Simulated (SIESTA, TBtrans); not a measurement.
# Transport through 13 atomic layers of AlAs(001), As-terminated, between Fe(100) leads (relaxed at zero bias, lead layers held), part 2 of 4

A study of how the conductance of 13 atomic layers of AlAs(001), As-terminated, between Fe(100) leads (relaxed at zero bias, lead layers held) changes with the level of theory. The current runs along the third cell vector; the first and last atoms are layers of the leads.

SIESTA 5.4.2 and TBtrans 5.4.2; PBE, numerical atomic orbitals (DZP), PseudoDojo norm-conserving files converted to PSML; other levels are named step by step (the session's first sound run).

So far. Step 2 (Relaxing the channel): The path lists 3 of the run's 4 geometries; the energy of the last one is missing from the table. From the first geometry to the last the energy changes by -0.0649 eV. Step 3 (One principal layer of the lead): SIESTA lists orbital radii in bohr. The longest on the lead's atoms, 6.58 bohr, is 3.48 Å, so two such orbitals overlap up to 6.96 Å; the nearest atoms of layers two apart are 10.11 Å apart.

## (4) The junction at zero bias, case PBE, DZP, periodic

This step: PBE, numerical atomic orbitals (DZP), PseudoDojo norm-conserving files converted to PSML; periodic run of the junction (SIESTA 5.4.2).

System of this step: 13 atomic layers of AlAs(001), As-terminated, between Fe(100) leads as built, then relaxed. The cell holds 47 atoms: 34 Fe, 7 As and 6 Al. Its edges and angles: a = 4.002 Å, b = 4.002 Å, c = 43.308 Å, α = 90.0°, β = 90.0°, γ = 90.0°. Regions: left electrode layer, 12 atoms (12 Fe); scattering region, 23 atoms (10 Fe, 7 As and 6 Al); right electrode layer, 12 atoms (12 Fe). The structure's axis is c.

The junction runs as a periodic cell, and its Hamiltonian is saved for the transmission.

DEV.fdf reads:

```
SystemLabel DEV
NumberOfAtoms 47
NumberOfSpecies 3
%block ChemicalSpeciesLabel
  1 26 Fe
  2 33 As
  3 13 Al
%endblock ChemicalSpeciesLabel
LatticeConstant 1.0 Ang
%block LatticeVectors
  4.002224 0.000000 0.000000
  0.000000 4.002224 0.000000
  0.000000 0.000000 43.307556
%endblock LatticeVectors
AtomicCoordinatesFormat Ang
%block AtomicCoordinatesAndAtomicSpecies
  0.000000 0.000000 0.707500 1
  2.001112 2.001112 0.707500 1
  2.001112 0.000000 2.122500 1
  0.000000 2.001112 2.122500 1
  0.000000 0.000000 3.537500 1
  2.001112 2.001112 3.537500 1
  2.001112 0.000000 4.952500 1
  0.000000 2.001112 4.952500 1
  0.000000 0.000000 6.367500 1
  2.001112 2.001112 6.367500 1
  2.001112 0.000000 7.782500 1
  0.000000 2.001112 7.782500 1
  0.000000 0.000000 9.189630 1
  2.001112 2.001112 9.188332 1
  2.001112 0.000000 10.612933 1
  -0.000000 2.001112 10.654342 1
  0.000000 0.000000 12.210624 2
  2.001112 0.000000 13.720117 3
  2.001112 2.001112 15.143091 2
  0.000000 2.001112 16.599999 3
  0.000000 0.000000 18.049674 2
  2.001112 0.000000 19.498663 3
  2.001112 2.001112 20.945756 2
  0.000000 2.001112 22.393786 3
  0.000000 0.000000 23.843240 2
  2.001112 0.000000 25.292778 3
  2.001112 2.001112 26.750539 2
  0.000000 2.001112 28.172709 3
  0.000000 -0.000000 29.681641 2
  2.001112 0.000000 31.240078 1
  0.000000 2.001112 31.282334 1
  0.000000 0.000000 32.702354 1
  2.001112 2.001112 32.702972 1
  2.001112 0.000000 34.113250 1
  0.000000 2.001112 34.115860 1
  0.000000 0.000000 35.525056 1
  2.001112 2.001112 35.525056 1
  2.001112 0.000000 36.940056 1
  0.000000 2.001112 36.940056 1
  0.000000 0.000000 38.355056 1
  2.001112 2.001112 38.355056 1
  2.001112 0.000000 39.770056 1
  0.000000 2.001112 39.770056 1
  0.000000 0.000000 41.185056 1
  2.001112 2.001112 41.185056 1
  2.001112 0.000000 42.600056 1
  0.000000 2.001112 42.600056 1
%endblock AtomicCoordinatesAndAtomicSpecies
%block DM.InitSpin
  1 2.50
  2 2.50
  3 2.50
  4 2.50
  5 2.50
  6 2.50
  7 2.50
  8 2.50
  9 2.50
  10 2.50
  11 2.50
  12 2.50
  13 2.50
  14 2.50
  15 2.50
  16 2.50
  30 2.50
  31 2.50
  32 2.50
  33 2.50
  34 2.50
  35 2.50
  36 2.50
  37 2.50
  38 2.50
  39 2.50
  40 2.50
  41 2.50
  42 2.50
  43 2.50
  44 2.50
  45 2.50
  46 2.50
  47 2.50
%endblock DM.InitSpin
XC.Functional GGA
XC.Authors PBE
PAO.BasisSize DZP
PAO.EnergyShift 0.01 Ry
PAO.SplitNorm 0.15
Mesh.Cutoff 300 Ry
ElectronicTemperature 300 K
Spin polarized
MaxSCFIterations 200
SCF.MustConverge true
SCF.DM.Tolerance 0.0001
SCF.H.Tolerance 0.001 eV
SCF.Mixer.Method Pulay
SCF.Mixer.Weight 0.05
SCF.Mixer.History 10
WriteMullikenPop 1
%block kgrid.MonkhorstPack
  6 0 0 0.0
  0 6 0 0.0
  0 0 2 0.0
%endblock kgrid.MonkhorstPack
%block TS.Elecs
  Left
  Right
%endblock TS.Elecs
%block TS.Elec.Left
  HS ELEC.TSHS
  DM-init bulk
  chemical-potential Left
  semi-inf-direction -A3
  electrode-position 1
  bulk true
  Eta 0.0001 eV
  Out-of-core true
  tbt.Out-of-core false
%endblock TS.Elec.Left
%block TS.Elec.Right
  HS ELEC.TSHS
  DM-init bulk
  chemical-potential Right
  semi-inf-direction +A3
  electrode-position end -1
  bulk true
  Eta 0.0001 eV
  Out-of-core true
  tbt.Out-of-core false
%endblock TS.Elec.Right
%block TS.ChemPots
  Left
  Right
%endblock TS.ChemPots
%block TS.ChemPot.Left
  mu V/2
  contour.eq
    begin
      C-Left
      T-Left
    end
%endblock TS.ChemPot.Left
%block TS.Contour.C-Left
  part circle
  from -110.0 eV + V/2 to -10 kT + V/2
  points 40
  method g-legendre
%endblock TS.Contour.C-Left
%block TS.Contour.T-Left
  part tail
  from prev to inf
  points 10
  method g-fermi
%endblock TS.Contour.T-Left
%block TS.ChemPot.Right
  mu -V/2
  contour.eq
    begin
      C-Right
      T-Right
    end
%endblock TS.ChemPot.Right
%block TS.Contour.C-Right
  part circle
  from -110.0 eV - V/2 to -10 kT - V/2
  points 40
  method g-legendre
%endblock TS.Contour.C-Right
%block TS.Contour.T-Right
  part tail
  from prev to inf
  points 10
  method g-fermi
%endblock TS.Contour.T-Right
TS.Elecs.Neglect.Principal true
TS.Contours.Eq.Pole 2.5 eV
%block TS.Contours.nEq
  neq
%endblock TS.Contours.nEq
%block TS.Contour.nEq.neq
  part line
  from -|V|/2 - 5 kT to |V|/2 + 5 kT
  delta 0.02 eV
  method mid-rule
%endblock TS.Contour.nEq.neq
Diag.ParallelOverK true
SaveElectrostaticPotential true
DM.UseSaveDM true
SolutionMethod diagon
TS.HS.Save true
```

On the command line:

```bash
> OMP_NUM_THREADS=1 mpirun -n 4 siesta DEV.fdf > periodic.scf0.out
```

Output:

```text
[set-up: chosen lines alone; mixer, timer, moment and ruler lines and repeats of a warning are left out throughout]
                           *  WELCOME TO SIESTA  *
reinit: Reading from file DEV.fdf
reinit: System Label: DEV
Semicore shell(s) with  8 electrons included in the valence for Fe
Semicore shell(s) with 10 electrons included in the valence for As
# WARNING: This information might be incomplete!
siesta: System type = bulk
initatomlists: Number of atoms, orbitals, and projectors:     47   850   846
redata: Spin configuration                          = collinear
redata: Mesh Cutoff                                 =   300.0000 Ry
redata: Max. number of SCF Iter                     =      200
Total number of electrons:   667.000000
siesta: k-grid: Number of k-points = 46
Attempting to read DM from file... Failed...
InitMesh: MESH = 48 x 48 x 480 = 1105920
InitMesh: Mesh cutoff (required, used) =   300.000   339.514 Ry
[...]
iscf     Eharris(eV)        E_KS(eV)     FreeEng(eV)     dDmax    Ef(eV) dHmax(eV)
   scf:    1  -135716.564548  -136280.853804  -136280.936736  0.623787 -2.265778 69.363460
   scf:    2  -109491.203029  -127927.966825  -127928.078661  0.256324 -3.860211692.761070
   scf:    3  -122679.923241  -134221.917505  -134222.021937  0.570982 -2.813814380.807382
   scf:    4  -136714.107861  -136358.985818  -136359.057422  0.329049 -2.905884 58.450030
   scf:    5  -136347.770132  -136397.735185  -136397.817848  0.214991 -2.954993 56.675784
   scf:    6  -136416.741796  -136436.420718  -136436.508881  0.106404 -2.969365 24.579466
   scf:    7  -136461.334309  -136465.193684  -136465.290930  0.120141 -3.441138 26.627193
   scf:    8  -136472.682375  -136474.154432  -136474.252582  0.061646 -3.526176 16.562382
   scf:    9  -136510.890670  -136499.127371  -136499.224762  0.082082 -4.024695  6.302575
   scf:   10  -136503.275489  -136502.891110  -136502.993840  0.048545 -4.256122  7.498132
   scf:   11  -136504.228083  -136503.735213  -136503.838863  0.017150 -4.259515  5.559143
   scf:   12  -136504.377580  -136504.244181  -136504.347164  0.010836 -4.218276  2.723183
   scf:   13  -136504.318958  -136504.312902  -136504.415378  0.009290 -4.191044  2.125857
   scf:   14  -136504.598161  -136504.525274  -136504.628278  0.009022 -4.208628  0.556525
   scf:   15  -136504.573369  -136504.560542  -136504.662503  0.003626 -4.205119  0.752004
   scf:   16  -136504.602400  -136504.582563  -136504.684336  0.001124 -4.204629  0.522692
   scf:   17  -136504.608205  -136504.596864  -136504.698338  0.001359 -4.205143  0.594398
   scf:   18  -136504.713222  -136504.656262  -136504.756511  0.005125 -4.201379  0.303959
   scf:   19  -136504.698664  -136504.679366  -136504.779141  0.003258 -4.202409  0.378171
   scf:   20  -136504.794907  -136504.737619  -136504.836138  0.008429 -4.200867  0.382359
   scf:   21  -136504.783122  -136504.760978  -136504.859218  0.005589 -4.197333  0.128760
   scf:   22  -136504.766955  -136504.764158  -136504.862335  0.001226 -4.195637  0.136282
   scf:   23  -136504.768129  -136504.766370  -136504.864484  0.001086 -4.195160  0.207391
   scf:   24  -136504.772079  -136504.769807  -136504.867918  0.001038 -4.194746  0.145723
[... further lines left out ...]
   scf:   34  -136504.777500  -136504.776835  -136504.874937  0.002191 -4.193369  0.030921
   scf:   35  -136504.777239  -136504.777032  -136504.875128  0.001051 -4.193241  0.024577
   scf:   36  -136504.777200  -136504.777113  -136504.875213  0.000613 -4.193228  0.020035
   scf:   37  -136504.777262  -136504.777184  -136504.875286  0.000668 -4.193214  0.018669
   scf:   38  -136504.777247  -136504.777214  -136504.875321  0.000379 -4.193224  0.014076
   scf:   39  -136504.777273  -136504.777242  -136504.875357  0.000452 -4.193244  0.011007
   scf:   40  -136504.777264  -136504.777253  -136504.875381  0.000300 -4.193287  0.011070
   scf:   41  -136504.777270  -136504.777261  -136504.875403  0.000278 -4.193321  0.010847
   scf:   42  -136504.777265  -136504.777263  -136504.875412  0.000110 -4.193334  0.011367
   scf:   43  -136504.777285  -136504.777273  -136504.875442  0.000385 -4.193391  0.008815
   scf:   44  -136504.777283  -136504.777277  -136504.875480  0.000469 -4.193457  0.007412
   scf:   45  -136504.777294  -136504.777284  -136504.875507  0.000521 -4.193479  0.004821
   scf:   46  -136504.777302  -136504.777287  -136504.875543  0.000967 -4.193456  0.003797
   scf:   47  -136504.777276  -136504.777281  -136504.875550  0.000281 -4.193460  0.002889
   scf:   48  -136504.777278  -136504.777280  -136504.875551  0.000098 -4.193450  0.002918
   scf:   49  -136504.777274  -136504.777277  -136504.875555  0.000180 -4.193456  0.002251
   scf:   50  -136504.777253  -136504.777264  -136504.875561  0.000245 -4.193496  0.001952
   scf:   51  -136504.777264  -136504.777265  -136504.875561  0.000110 -4.193485  0.003330
   scf:   52  -136504.777241  -136504.777252  -136504.875564  0.000263 -4.193511  0.002099
   scf:   53  -136504.777250  -136504.777251  -136504.875565  0.000047 -4.193511  0.002131
   scf:   54  -136504.777252  -136504.777252  -136504.875565  0.000036 -4.193508  0.001011
   scf:   55  -136504.777250  -136504.777251  -136504.875565  0.000068 -4.193502  0.001180
   scf:   56  -136504.777252  -136504.777252  -136504.875565  0.000015 -4.193502  0.002630
   scf:   57  -136504.777253  -136504.777252  -136504.875566  0.000022 -4.193501  0.000907
SCF Convergence by DM+H criterion
max |DM_out - DM_in|         :     0.0000220897
max |H_out - H_in|      (eV) :     0.0009067927
SCF cycle converged after 57 iterations
[...]
siesta: E_KS(eV) =          -136504.7773
[...]
Max    0.253708    constrained
[...]
[... cut ...]
[...]
siesta: Final energy (eV):
siesta:  Band Struct. =  -22862.620450
siesta:       Kinetic =   68008.841715
siesta:       Hartree =  660368.856836
siesta:         Edftu =       0.000000
siesta:       Eso     =       0.000000
siesta:    Ext. field =       0.000000
siesta:         Exch. =  -20021.066903
siesta:         Corr. =   -1146.079890
siesta:     Bulk bias =       0.000000
siesta:   Exch.-corr. =  -21167.146793
siesta:  Ion-electron =-1391844.241014
siesta:       Ion-ion =  548128.912004
siesta:       Ekinion =       0.000000
siesta: D3 dispersion =       0.000000
siesta:         Total = -136504.777252
siesta:         Fermi =      -4.193501
[...]
WARNING: BASIS_ENTHALPY and BASIS_HARRIS_ENTHALPY files are deprecated. They will be removed in future releases.
[...]
Job completed
Job completed
```

Wall time 54 min (4 MPI ranks of Arm Neoverse V2, shared host); peak memory 2.1 GiB.

This step gave:

```yaml
free_energy: -136504.8756 eV
fermi_energy: -4.194 eV
orbitals: 850
```

Mulliken moment by element, in μB:

| element | atoms | mean | spread (r.m.s.) | least | largest |
| --- | --- | --- | --- | --- | --- |
| Fe | 34 | 2.31 | 0.16 | 2.19 | 2.72 |
| As | 7 | -0.03 | 0.05 | -0.10 | 0.01 |
| Al | 6 | 0.01 | 0.01 | 0.00 | 0.03 |

The atoms farthest from the mean of their element:

| atom | x, y, z (Å) | Mulliken moment (μB) |
| --- | --- | --- |
| Fe15 | 2.00, 0.00, 10.61 | 2.72 |
| Fe31 | 0.00, 2.00, 31.28 | 2.72 |
| Fe16 | 0.00, 2.00, 10.65 | 2.66 |
| Fe30 | 2.00, 0.00, 31.24 | 2.66 |
| Fe33 | 2.00, 2.00, 32.70 | 2.44 |
| Fe14 | 2.00, 2.00, 9.19 | 2.44 |
| Fe47 | 0.00, 2.00, 42.60 | 2.19 |
| Fe46 | 2.00, 0.00, 42.60 | 2.19 |

This run is periodic; the leads' self-energies come in only at the next step.

[end of part 2 of 4]

[Logs are printed without paths, hosts, clocks, repeated set-up lines and the standing remarks that a program may print on its own settings, such as how far it seeks lower states.]

[Hosts, paths, dates, database ids (printed as entryN), source tags and the programs' standing remarks are cut or masked in the printed files.]

[The hand estimate by Mott's formula is printed only where it lies within 25 % of the full integral.]
